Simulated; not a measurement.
# Simulated STM of Rh(110)-(1x3)-Mn surface alloy, part 2 of 5

Aim: Tersoff-Hamann images and vacuum spectra of Rh(110)-(1x3)-Mn surface alloy.

Plane-wave DFT, PBE, built-in PAW (the session's first sound run).

So far, work function, upper face (eV): step 2 (relaxation) 4.37.

### Step 3. Band densities for the images

This step: plane-wave DFT, PBE, built-in PAW; Tersoff-Hamann images.

In the Tersoff-Hamann model the current follows the density of the states between the Fermi level and the bias, at the tip's place. That density is a faint tail, so the mesh is dense, empty bands are added and converged tightly, and narrow windows give the spectrum.

input.yaml reads:

```yaml
crystal:
  lattice:
    - [11.4, 0.0, 0.0]
    - [0.0, 2.6870057685, 0.0]
    - [0.0, 0.0, 22.674011537]
  atoms:
    - { symbol: Rh, position: [1.7e-09, 0.0, 0.374878525] }
    - { symbol: Rh, position: [0.3333333317, 0.0, 0.374878525] }
    - { symbol: Rh, position: [0.6666666667, 0.0, 0.374878525] }
    - { symbol: Rh, position: [0.1666666667, 0.5, 0.4341315108] }
    - { symbol: Rh, position: [0.5000000017, 0.5, 0.4341315108] }
    - { symbol: Rh, position: [0.8333333317, 0.5, 0.4341315108] }
    - { symbol: Rh, position: [0.0001298589, 0.0, 0.4915868864] }
    - { symbol: Rh, position: [0.3332034744, 0.0, 0.4915868864] }
    - { symbol: Rh, position: [0.6666666667, 0.0, 0.4923353459] }
    - { symbol: Rh, position: [0.1666666667, 0.5, 0.5559940945] }
    - { symbol: Rh, position: [0.5038692779, 0.5, 0.5574279023] }
    - { symbol: Rh, position: [0.8294640555, 0.5, 0.5574279023] }
    - { symbol: Rh, position: [-0.0010178659, 0.0, 0.6077581772] }
    - { symbol: Rh, position: [0.3343511993, 0.0, 0.6077581772] }
    - { symbol: Mn, position: [0.6666666667, 0.0, 0.6072051896], spin: 3.5 }
magnetization:
  spin_polarized: true
kpoints:
  mp_grid: { grid: [6, 22, 1] }
hamiltonian:
  xc: pbe
scf:
  occupations: { method: fermi_dirac, width: 0.05 }
  convergence: { dr2_threshold: 1.0e-09 }
  n_extra_bands: 30
efield:
  axis: 3
  dipole_correction: true
  ramp_position: 0.97
  ramp_width: 0.06
output:
  band_densities:
    - { e_range: [-0.05, 0] }
    - { e_range: [-0.4, 0] }
    - { e_range: [-1.2, 0] }
    - { e_range: [0, 0.05] }
    - { e_range: [0, 0.4] }
    - { e_range: [0, 1.2] }
    - { e_range: [-2.0, -1.8] }
    - { e_range: [-1.8, -1.6] }
    - { e_range: [-1.6, -1.4] }
    - { e_range: [-1.4, -1.2] }
    - { e_range: [-1.2, -1.0] }
    - { e_range: [-1.0, -0.8] }
    - { e_range: [-0.8, -0.6] }
    - { e_range: [-0.6, -0.4] }
    - { e_range: [-0.4, -0.2] }
    - { e_range: [-0.2, 0.0] }
    - { e_range: [0.0, 0.2] }
    - { e_range: [0.2, 0.4] }
    - { e_range: [0.4, 0.6] }
    - { e_range: [0.6, 0.8] }
    - { e_range: [0.8, 1.0] }
    - { e_range: [1.0, 1.2] }
    - { e_range: [1.2, 1.4] }
    - { e_range: [1.4, 1.6] }
    - { e_range: [1.6, 1.8] }
    - { e_range: [1.8, 2.0] }
  band_residual_tolerance: 0.0001
  dos: { projected: true, e_range: [-5, 4] }
  write_potential: true
  write_density: true
  volumetric_format: npy
```

On the command line:

```console
dft run input.yaml --threads 8 --pin off --max-ram 12288MiB --backend cpu --events-out ev --progress --plain --runs-dir out
```

Numbers of over 12 decimals in the logs are rounded to 6 here.

What it wrote:

```text
[...]
Crystal: 15 atoms, lattice volume = 694.547 Å³
Basis set: ecut = 420 eV, 13661 PW (Γ)
Bands: 157, of which v1, the nominal top of the filled ones, is band 127 counted from 1 (126 counted from 0)
Symmetry: 4 space group operations
k-points: 48 of 132
[...]
Starting moments: Σ|m| = 3.5 μB on 1 of 15 sites
[...]
SCF iter   1: F=—  HF=-93536.728605 eV  |F-HF|=—  |Δ(HF+E_count)|=         —  Δρ=2.97e-2 (↑2.97e-2 ↓2.86e-2)  dr2=3.50e1  dr2_m=3.19e-1  M=3.690 μB ∫|m|=4.366 μB  β_m=1.00  ethr=3.10e-3  p=-0.000 e·Å  D=-4.18e-6 V/Å  ΔV_dip=0.00 eV  dr2_dipole=1.02e0  V_vac-E_F(+/−)=5.79/5.79 eV  ⟨swp⟩=8.2  Hψ=64996  notcnv=0  defer=348
[...]
SCF iter  20: F=-93530.495824 eV  HF=-93530.495824 eV  |F-HF|=1.46e-11  |Δ(HF+E_count)|=  3.78e-10  Δρ=9.50e-8 (↑8.05e-8 ↓9.50e-8)  dr2=9.27e-10  dr2_m=7.61e-12  M=2.321 μB ∫|m|=5.880 μB  ethr=1.00e-12  p=0.029 e·Å  D=7.45e-3 V/Å  ΔV_dip=-0.17 eV  dr2_dipole=5.09e-11  V_vac-E_F(+/−)=4.37/4.54 eV  ⟨swp⟩=20.2  Hψ=55377  notcnv=0
SCF 1 converged in 20 iterations: F = -93530.495824 eV  dr2 = 9.27e-10
[...]
solved again in the potential of the output density, not every published eigenvalue holds within its bar: in spin ↑, 188 eigenvalues moved, the lowest at band 14; the one that moved furthest (k=11, band 14), published at -74.483 eV, moved by -0.00017 eV, against a bar of 0.00013 eV; in spin ↓, 140 eigenvalues moved, the lowest at band 11; the one that moved furthest (k=11, band 11), published at -74.844 eV, moved by  [...]
WARN: The input density's exchange-correlation potential varies sharply where the density is thin. Do not read a vacuum level from v_tot or v_xc, or from such a field of the output density. On a cell that repeats whose density bears no net charge and no dipole along the vacuum's axis use v_es (v_loc + v_h of the components); under efield.dipole_correction with no amplitude use v_es + v_field, which holds any external [...]
NSCF: frozen V_eff on 26 k-points
efield: sawtooth ramp at fractional position 0.9700 (kept from the solve that this one continues, or follows in the run), width 0.0600; the density the first Hamiltonian is built on has a dipole p = 0.029 e·Å; the dipole correction subtracts the counter field D = 7.45e-3 V/Å, which shifts the + side's vacuum level by -0.17 eV against the − side's; the planar-averaged density in the ramp window peaks in size at 5.4e-6 e/Å³
SCF converged after 20 iterations
Magnetization: 2.3211 μB (127.6606 up, 125.3394 down)
Absolute magnetization: 5.8725 μB (∫|ρ↑−ρ↓|, with the PAW one-centre terms)
[...]
Per-site moments (μB) at R_I (Å): [(0.023873, 1.091577), (0.023873, 1.091577), (-0.470018, 1.098577), (0.033649, 1.099645), (-0.108165, 1.100515), (-0.108165, 1.100515), (-0.065868, 1.086567), (-0.065868, 1.086567), (-0.132798, 1.074381), (-0.112513, 1.078575), (-0.096553, 1.053546), (-0.096553, 1.053546), (-0.142112, 1.078575), (-0.142112, 1.078575), (3.566660, 1.053546)]
Free energy (F): -93530.495824 eV
[...]
Internal energy: -93530.280260 eV  (E = F + TS)
E sigma→0 (E₀):  -93530.388042 eV
Entropy (-TS):   -0.215564 eV (-14.371 meV/atom)
Fermi energy:    3.377695 eV
Dipole field:    D = 0.007446 V/Å  (p = 0.028580 e·Å, saw-weighted, corrected)
Work function:   Φ+ = 4.3677 eV   Φ− = 4.5366 eV
[...]
--- Band table (eV; the first three rows and the last of 96) ---
  k-point 0 ↑: bands = [... 123 lower, 2.8180, 2.8785, 3.0907, 3.1289, 3.1504, 3.1934, 3.4217, 3.4245, ... 26 higher]
  k-point 1 ↑: bands = [... 123 lower, 2.8205, 2.9030, 3.0370, 3.0477, 3.2410, 3.2453, 3.3177, 3.4333, ... 26 higher]
  k-point 2 ↑: bands = [... 123 lower, 2.8823, 2.9186, 2.9775, 3.0013, 3.1618, 3.2274, 3.3130, 3.4140, ... 26 higher]
  k-point 47 ↓: bands = [... 123 lower, 3.9974, 4.0314, 4.0471, 4.0533, 4.0728, 4.1424, 4.1433, 4.2829, ... 26 higher]
--- Band densities, each state counted as filled ---
  window                                       electrons  max residual (eV)  cut levels
  e_range: [-0.05, 0]                0.893939 + 0.621212             3.3e-6           0
  e_range: [-0.4, 0]                 5.196970 + 5.287879             3.3e-6           0
  e_range: [-1.2, 0]               15.833333 + 15.401515             3.3e-6           0
  e_range: [0, 0.05]                 0.712121 + 0.553030             7.0e-6           0
  e_range: [0, 0.4]                  5.196970 + 4.507576             1.3e-5           0
  e_range: [0, 1.2]                12.348485 + 10.924242             4.1e-5           0
  e_range: [-2, -1.8]                2.507576 + 2.272727             2.3e-6           0
  e_range: [-1.8, -1.6]              2.219697 + 2.106061             2.3e-6           0
  e_range: [-1.6, -1.4]              2.484848 + 2.204545             2.3e-6           0
  e_range: [-1.4, -1.2]              2.295455 + 2.500000             2.3e-6           0
  e_range: [-1.2, -1]                2.833333 + 2.606061             2.3e-6           0
  e_range: [-1, -0.8]                2.606061 + 2.575758             2.3e-6           0
  e_range: [-0.8, -0.6]              2.590909 + 2.393939             2.3e-6           0
  e_range: [-0.6, -0.4]              2.606061 + 2.537879             2.3e-6           0
  e_range: [-0.4, -0.2]              2.181818 + 2.704545             2.3e-6           0
  e_range: [-0.2, 0]                 3.015152 + 2.583333             3.3e-6           0
  e_range: [0, 0.2]                  2.643939 + 2.030303             9.2e-6           0
  e_range: [0.2, 0.4]                2.553030 + 2.477273             1.3e-5           0
  e_range: [0.4, 0.6]                2.825758 + 2.583333             4.1e-5           0
  e_range: [0.6, 0.8]                2.636364 + 2.174242             3.7e-5           0
  e_range: [0.8, 1]                  1.257576 + 0.787879             3.1e-5           0
  e_range: [1, 1.2]                  0.431818 + 0.871212             1.6e-5           0
  e_range: [1.2, 1.4]                0.416667 + 0.969697             1.1e-5           0
  e_range: [1.4, 1.6]                0.409091 + 1.022727             8.6e-6           0
  e_range: [1.6, 1.8]                0.454545 + 1.143939             3.3e-5           0
  e_range: [1.8, 2]                  0.333333 + 0.954545             3.5e-5           0
```

Elapsed: 17 min, on 8 threads of Arm Neoverse N1, shared host; peak memory 8.4 GiB.

This step gave:

* energy at zero smearing: -93530.3880 eV
* total moment: 2.321 μB
* work function, lower face: 4.537 eV
* dipole along the normal: 0.02858 e·Å
* decay constant at -0.05 V: 1.149 Å⁻¹
* decay constant at -0.4 V: 1.172 Å⁻¹
* decay constant at -1.2 V: 1.197 Å⁻¹
* decay constant at +0.05 V: 1.149 Å⁻¹
* decay constant at +0.4 V: 1.069 Å⁻¹
* decay constant at +1.2 V: 1.022 Å⁻¹
* step between the vacuum levels: -0.1688 eV

Tip height over the top atom over a1 and a2. Constant current at the density 5.747e-05 e/Å^3, sample bias +0.4 V, tip polarisation 0.4 along the up spin.

Ten even steps from '0' (3.12 Å) to '9' (3.65 Å):
```
875311357898766789998767889
875311357898766789998767888
875201357888766789998767888
875200357888766789998767788
875200257888766789998766788
864200257888766789998766788
864200256888766789998766788
764200246887766789998766788
764200246887766789998766788
764200246887766789998766788
864200256888766789998766788
864200257888766789998766788
875200257888766789998766788
875200357888766789998767788
875201357888766789998767888
875311357898766789998767888
875311357898766789998767889
875311357898766789998767889
```
Columns: a1 from 0 to 0.975; rows upwards: a2 from 0 to 0.944.

Tip height over the top atom over a1 and a2. Constant current at the density 5.220e-06 e/Å^3, sample bias -0.05 V.

Values in Å, 12 rows by 16 columns, each cell a mean:
```
3.60 3.47 3.32 3.34 3.50 3.61 3.64 3.55 3.43 3.42 3.48 3.46 3.40 3.47 3.59 3.65
3.60 3.47 3.32 3.33 3.49 3.61 3.64 3.55 3.43 3.41 3.48 3.46 3.40 3.46 3.59 3.64
3.60 3.46 3.30 3.32 3.49 3.61 3.63 3.54 3.42 3.41 3.47 3.46 3.39 3.45 3.58 3.64
3.59 3.46 3.29 3.31 3.48 3.60 3.63 3.53 3.41 3.41 3.47 3.45 3.39 3.45 3.57 3.63
3.59 3.45 3.28 3.30 3.48 3.60 3.62 3.52 3.40 3.40 3.46 3.45 3.38 3.44 3.57 3.63
3.59 3.45 3.28 3.29 3.48 3.60 3.62 3.52 3.40 3.40 3.46 3.45 3.38 3.44 3.57 3.63
3.59 3.45 3.28 3.30 3.48 3.60 3.62 3.52 3.40 3.40 3.46 3.45 3.38 3.44 3.57 3.63
3.59 3.45 3.29 3.30 3.48 3.60 3.63 3.53 3.41 3.40 3.47 3.45 3.39 3.44 3.57 3.63
3.60 3.46 3.30 3.32 3.49 3.61 3.63 3.54 3.42 3.41 3.47 3.45 3.39 3.45 3.58 3.64
3.60 3.47 3.31 3.33 3.49 3.61 3.64 3.54 3.42 3.41 3.48 3.46 3.40 3.46 3.59 3.64
3.60 3.47 3.32 3.34 3.50 3.61 3.64 3.55 3.43 3.42 3.48 3.46 3.40 3.47 3.59 3.65
3.60 3.47 3.32 3.34 3.50 3.61 3.64 3.55 3.43 3.42 3.48 3.46 3.40 3.47 3.59 3.65
```
Columns: a1 from 0 to 0.975; rows upwards: a2 from 0 to 0.944.

Tip height over the top atom over a1 and a2. Constant current at the density 2.976e-05 e/Å^3, sample bias -0.4 V.

Ten even steps from '0' (3.30 Å) to '9' (3.64 Å):
```
998644689998520134542113689
997544689997520134542013689
997544689997520134542013689
997544579997520134542013689
997533579997420134542003689
997533579997410134542003689
997533579997410134442002589
987433579987410134442002589
987433579987410034442002589
987433579987410134442002589
997533579997410134442002589
997533579997410134542003689
997533579997420134542003689
997544579997520134542013689
997544689997520134542013689
997544689997520134542013689
998644689998520134542113689
998644689998521135542114689
```
Columns: a1 from 0 to 0.975; rows upwards: a2 from 0 to 0.944.

Tip height over the top atom over a1 and a2. Constant current at the density 3.189e-05 e/Å^3, sample bias -0.4 V, tip polarisation 0.4 along the up spin.

Ten even steps from '0' (3.28 Å) to '9' (3.64 Å):
```
998644689997421256764113689
998644689997410256764113589
998544689997410256763102589
997544689997410246653102589
997533589987410246653102589
997533579986410246653102579
997533579986300246653002579
997533579986300146653002579
997533579986300146653001579
997533579986300146653002579
997533579986300246653002579
997533579986410246653102579
997533589987410246653102589
997544689997410246653102589
998544689997410256763102589
998644689997410256764113589
998644689997421256764113689
998644689997421256764113689
```
Columns: a1 from 0 to 0.975; rows upwards: a2 from 0 to 0.944.

Density over a1 and a2. Constant height 3.5 Å over the top atom, sample bias +1.2 V.

Ten even steps from '_' (2.21 × 1e-4 e/Å³) to '@' (3.80 × 1e-4 e/Å³):
```
@@%%++::....--**%%@@@@**--..____..::::..______::==##@@
@@%%++::....--++%%@@%%**--..____..::::..______::==##@@
@@%%++::__..::++%%@@%%**--..____..::::..______..==##@@
@@##++::____::++%%@@%%**--..____..::::::______..==##%%
%%##==::____::++##%%%%++--______..::::::______..==**%%
%%##==::____::==##%%##++::______..::::::..____..==**%%
%%**==..____::==##%%##++::______..::--::..____..--**%%
%%**==..____::==##%%##++::______..::--::..____..--**##
##**==..____::==**%%##++::______..::--::..____..--**##
%%**==..____::==##%%##++::______..::--::..____..--**##
%%**==..____::==##%%##++::______..::--::..____..--**%%
%%##==::____::==##%%##++::______..::::::..____..==**%%
%%##==::____::++##%%%%++--______..::::::______..==**%%
@@##++::____::++%%@@%%**--..____..::::::______..==##%%
@@%%++::__..::++%%@@%%**--..____..::::..______..==##@@
@@%%++::....--++%%@@%%**--..____..::::..______::==##@@
@@%%++::....--**%%@@@@**--..____..::::..______::==##@@
@@%%++::....--**%%@@@@**--..____..::::..______::==##@@
```
Columns: a1 from 0 to 0.975; rows upwards: a2 from 0 to 0.944.

Local density of states 4 A over the top atom against energy, zero at the Fermi level; values in e/(Å³ eV):

| energy (eV) | mean over the cell | over Mn (atom 15) | over Rh (atom 13) |
| --- | --- | --- | --- |
| -1.90 | 5.5e-6 | 6.3e-6 | 5.0e-6 |
| -1.70 | 9.0e-6 | 1.5e-5 | 7.7e-6 |
| -1.50 | 1.1e-5 | 9.5e-6 | 1.5e-5 |
| -1.30 | 1.3e-5 | 7.7e-6 | 1.9e-5 |
| -1.10 | 3.0e-5 | 4.7e-5 | 2.6e-5 |
| -0.90 | 2.3e-5 | 2.7e-5 | 2.5e-5 |
| -0.70 | 3.0e-5 | 3.9e-5 | 3.2e-5 |
| -0.50 | 2.9e-5 | 2.9e-5 | 3.9e-5 |
| -0.30 | 2.1e-5 | 1.7e-5 | 3.0e-5 |
| -0.10 | 2.6e-5 | 2.6e-5 | 3.2e-5 |
| -0.03 | 3.3e-5 | 3.3e-5 | 4.2e-5 |
| 0.03 | 2.8e-5 | 3.4e-5 | 3.0e-5 |
| 0.10 | 2.5e-5 | 2.2e-5 | 3.2e-5 |
| 0.30 | 6.5e-5 | 8.9e-5 | 7.3e-5 |
| 0.50 | 1.4e-4 | 7.6e-5 | 2.1e-4 |
| 0.70 | 1.2e-4 | 8.4e-5 | 1.5e-4 |
| 0.90 | 8.1e-5 | 8.7e-5 | 9.1e-5 |
| 1.10 | 7.7e-5 | 9.8e-5 | 7.9e-5 |
| 1.30 | 9.7e-5 | 1.9e-4 | 7.5e-5 |
| 1.50 | 2.1e-4 | 6.0e-4 | 6.7e-5 |
| 1.70 | 6.5e-5 | 1.1e-4 | 5.9e-5 |
| 1.90 | 6.6e-5 | 8.6e-5 | 6.9e-5 |

Spin polarisation of the vacuum states at 4 A against energy, zero at the Fermi level:

| energy (eV) | mean over the cell | over Mn (atom 15) | over Rh (atom 13) |
| --- | --- | --- | --- |
| -1.90 | 0.155 | 0.511 | -0.00217 |
| -1.70 | 0.485 | 0.828 | 0.277 |
| -1.50 | 0.00666 | 0.528 | -0.137 |
| -1.30 | -0.0981 | 0.477 | -0.248 |
| -1.10 | 0.477 | 0.819 | 0.234 |
| -0.90 | 0.203 | 0.696 | -0.0482 |
| -0.70 | 0.0706 | 0.633 | -0.210 |
| -0.50 | 0.0404 | 0.536 | -0.102 |
| -0.30 | 0.160 | 0.513 | 0.167 |
| -0.10 | 0.219 | 0.575 | 0.183 |
| -0.03 | 0.382 | 0.463 | 0.446 |
| 0.03 | 0.338 | 0.573 | 0.133 |
| 0.10 | 0.322 | 0.431 | 0.246 |
| 0.30 | 0.221 | 0.618 | -0.0144 |
| 0.50 | 0.0327 | 0.610 | -0.0617 |
| 0.70 | -0.0381 | 0.190 | -0.0803 |
| 0.90 | 0.167 | 0.221 | 0.222 |
| 1.10 | -0.0549 | 0.0117 | -0.0489 |
| 1.30 | -0.348 | -0.599 | 0.0113 |
| 1.50 | -0.676 | -0.839 | -0.0348 |
| 1.70 | 0.00142 | -0.0379 | 0.146 |
| 1.90 | -0.0192 | 0.184 | -0.140 |

States from -0.4 to 0 eV. The planar mean of the window's density by height over the top atom:

| height over the top atom (Å) | planar mean of the window's density (e/Å³) |
| --- | --- |
| 1.50 | 0.00320 |
| 1.75 | 0.00176 |
| 2.00 | 9.7e-4 |
| 2.25 | 5.4e-4 |
| 2.50 | 3.0e-4 |
| 2.75 | 1.7e-4 |
| 3.00 | 9.5e-5 |
| 3.25 | 5.3e-5 |
| 3.50 | 3.0e-5 |
| 3.75 | 1.7e-5 |
| 4.00 | 9.3e-6 |
| 4.25 | 5.1e-6 |
| 4.50 | 2.9e-6 |
| 4.75 | 1.6e-6 |
| 5.00 | 8.8e-7 |
| 5.25 | 4.9e-7 |
| 5.50 | 2.7e-7 |
| 5.75 | 1.5e-7 |
| 6.00 | 8.3e-8 |
| 6.25 | 4.6e-8 |
| 6.50 | 2.6e-8 |
| 6.75 | 1.4e-8 |
| 7.00 | 8.0e-9 |

Projected DOS per atom over height of the atomic layer and energy from the Fermi level. Layers: Rh3 Rh3 Rh3 Rh3 MnRh2 from below.

Ten even steps from '_' (0.18 states/eV) to '@' (2.43 states/eV), each cell a mean:
```
__________
__________
__________
________..
________::
________==
________--
::::::::--
%%##%%++++
%%##++++**
%%**==****
%%++++****
@@++**++##
@@--====%%
%%++==**##
@@######%%
**++******
****==**++
**@@==%%**
::==--++--
--******--
..**@@**::
```
Columns: height of the atomic layer (Å) from 8.5 to 13.8 (not evenly spaced); rows upwards: energy from the Fermi level (eV) from -4.97 to 3.92.

Site moment by atom:

| atom | site moment (μB) |
| --- | --- |
| Rh1 | 0.02 |
| Rh2 | 0.02 |
| Rh3 | -0.47 |
| Rh4 | 0.03 |
| Rh5 | -0.11 |
| Rh6 | -0.11 |
| Rh7 | -0.07 |
| Rh8 | -0.07 |
| Rh9 | -0.13 |
| Rh10 | -0.11 |
| Rh11 | -0.10 |
| Rh12 | -0.10 |
| Rh13 | -0.14 |
| Rh14 | -0.14 |
| Mn15 | 3.57 |

Spin density in the ca plane at fractional y = 0.000, with atoms of Rh and Mn within 0.2 Å of it.

Ten even steps from '0' (-0.4 e/Å³) to '9' (4.8 e/Å³), each cell a mean:
```
00000000000000000000000000000000000000000000
00000000000000000000000000000000000000000000
00000000000000000000000000000000000000000000
00000000000000000000000000000000000000000000
00000000000000000000000000000000000000000000
00000000000000000000000110000000000000000000
00000000000000000000001221100000000000000000
00000000000000000000013993100000000000000000
00000000000000000000012662100000000000000000
00000000000000000000001111000000000000000000
00000000000000000000000000000000000000000000
00000000000000000000000000000000000000000000
00000000000000000000000000000000000000000000
00000000000000000000000000000000000000000000
00000000000000000000000000000000000000000000
00000000000000000000000000000000000000000000
00000000000000000000000000000000000000000000
00000000000000000000000000000000000000000000
00000000000000000000000000000000000000000000
00000000000000000000000000000000000000000000
00000000000000000000000000000000000000000000
00000000000000000000000000000000000000000000
00000000000000000000000000000000000000000000
00000000000000000000000000000000000000000000
```
Columns run along c (16.0 Å, from fractional 0.23 to 0.94 of the cell), rows up along a (11.4 Å). Atoms in or near the plane, at fractional coordinates: Rh at (0.37, 0.00), Rh at (0.37, 0.33), Rh at (0.37, 0.67), Rh at (0.49, 0.00), Rh at (0.49, 0.33), Rh at (0.49, 0.67), Rh at (0.61, 0.00), Rh at (0.61, 0.33), Mn at (0.61, 0.67).

Band density in the ca plane at fractional y = 0.000, with atoms of Rh and Mn within 0.2 Å of it.

Ten steps, logarithmic in the rise over the least value, from '0' (0.00 Å⁻³) to '9' (0.11 Å⁻³), each cell a mean:
```
00000146889621367752137998631000000000000000
00000135656310146542025566531000000000000000
00000122321001112221101123311000000000000000
00000011110111100011111111100000000000000000
00000112211111100001111100000000000000000000
00000134443201123211001111000000000000000000
00001246878520246642102443110000000000000000
00001247999631467764215885310000000000000000
00001247999631367653114774210000000000000000
00001245666410135531101332100000000000000000
00000123321011111111111110000000000000000000
00000011110111100001111000000000000000000000
00000011110011111111111112110000000000000000
00000124433100123321002344421000000000000000
00000246777520257642037778631000000000000000
00000136898521468753137998531000000000000000
00000136899621368752148988521000000000000000
00000135656410146531025656421000000000000000
00000012221011012211101122210000000000000000
00000000000111100001111001000000000000000000
00000001100111100011110011100000000000000000
00000123433100123321012334310000000000000000
00000136778520257642137877521000000000000000
00000136899521468753148997521000000000000000
```
Columns run along c (16.0 Å, from fractional 0.23 to 0.94 of the cell), rows up along a (11.4 Å). Atoms in or near the plane, at fractional coordinates: Rh at (0.37, 0.00), Rh at (0.37, 0.33), Rh at (0.37, 0.67), Rh at (0.49, 0.00), Rh at (0.49, 0.33), Rh at (0.49, 0.67), Rh at (0.61, 0.00), Rh at (0.61, 0.33), Mn at (0.61, 0.67).

[end of part 2 of 5]

[Logs are printed without paths, hosts, clocks, repeated set-up lines and the standing remarks that a program may print on its own settings, such as how far it seeks lower states.]

[Hosts, paths, dates, database ids (printed as entryN), source tags and the programs' standing remarks are cut or masked in the printed files.]
